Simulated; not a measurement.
Computed results, one entry a study.

```cif
data_y2s2n
_symmetry_space_group_name_H-M 'P 1'
_symmetry_Int_Tables_number 1
_cell_length_a 3.6874
_cell_length_b 3.6874
_cell_length_c 31.4397
_cell_angle_alpha 90.000
_cell_angle_beta 90.000
_cell_angle_gamma 120.000
_cell_volume 370.21
loop_
_atom_site_label
_atom_site_type_symbol
_atom_site_fract_x
_atom_site_fract_y
_atom_site_fract_z
_atom_site_occupancy
S1 S 0.33333 0.66667 0.27036 1
Y2 Y 0.66667 0.33333 0.31952 1
N3 N 0.00000 0.00000 0.36440 1
Y4 Y 0.33333 0.66667 0.40743 1
S5 S 0.66667 0.33333 0.45732 1
S6 S 0.33333 0.66667 0.54268 1
Y7 Y 0.66667 0.33333 0.59257 1
N8 N 0.00000 0.00000 0.63560 1
Y9 Y 0.33333 0.66667 0.68048 1
S10 S 0.66667 0.33333 0.72964 1
_calc_subject 'Simulated STM of Y2NS2 MXene, 2 layers, AA'
_calc_method 'plane-wave DFT, PBE-D4, built-in PAW; Tersoff-Hamann images (and 3 further levels or steps)'
_calc_program 'unnamed code'
_calc_settings_of_one_run 'cutoff 420 eV, 24×24×1 k-mesh, Fermi-Dirac occupations, smearing width 0.05 eV, surface Y2NS2 MXene, 2 layers, AA, biases (-1.2, -2, -2.8, 1.2, 2, 2.8) V, heights (3.5) Å'
_calc_cost '6 runs, 7.4 min in all on 4 threads of Arm Neoverse V1, shared host (the runs of this entry)'
_calc_notes 'The program’s warnings: xc potential rough in thin density. The first relaxation ran with spin and lost its moment, and the later runs have none; other magnetic states were not tried. Spin-orbit coupling is left out. The MXene’s terminations sit over the metal atoms of its far layer; the site over carbon or nitrogen, which some compounds prefer, was not run.'
_calc_work_function '7.19 eV'
_calc_filled_states_sample_bias_minus_1p2_v_setpoint_the_mean_density_at_3p5_a 'corrugation 0.50 Å, highest over S'
_calc_filled_states_sample_bias_minus_2_v_setpoint_the_mean_density_at_3p5_a 'corrugation 0.37 Å, highest over S'
_calc_filled_states_sample_bias_minus_2p8_v_setpoint_the_mean_density_at_3p5_a 'corrugation 0.34 Å, highest over S'
_calc_empty_states_sample_bias_plus_1p2_v_setpoint_the_mean_density_at_3p5_a 'corrugation 0.30 Å, highest over S'
_calc_empty_states_sample_bias_plus_2_v_setpoint_the_mean_density_at_3p5_a 'corrugation 0.38 Å, highest over S'
_calc_empty_states_sample_bias_plus_2p8_v_setpoint_the_mean_density_at_3p5_a 'corrugation 0.44 Å, highest over S'
```

[Logs are printed without paths, hosts, clocks, repeated set-up lines and the standing remarks that a program may print on its own settings, such as how far it seeks lower states.]

[Hosts, paths, dates, database ids (printed as entryN), source tags and the programs' standing remarks are cut or masked in the printed files.]
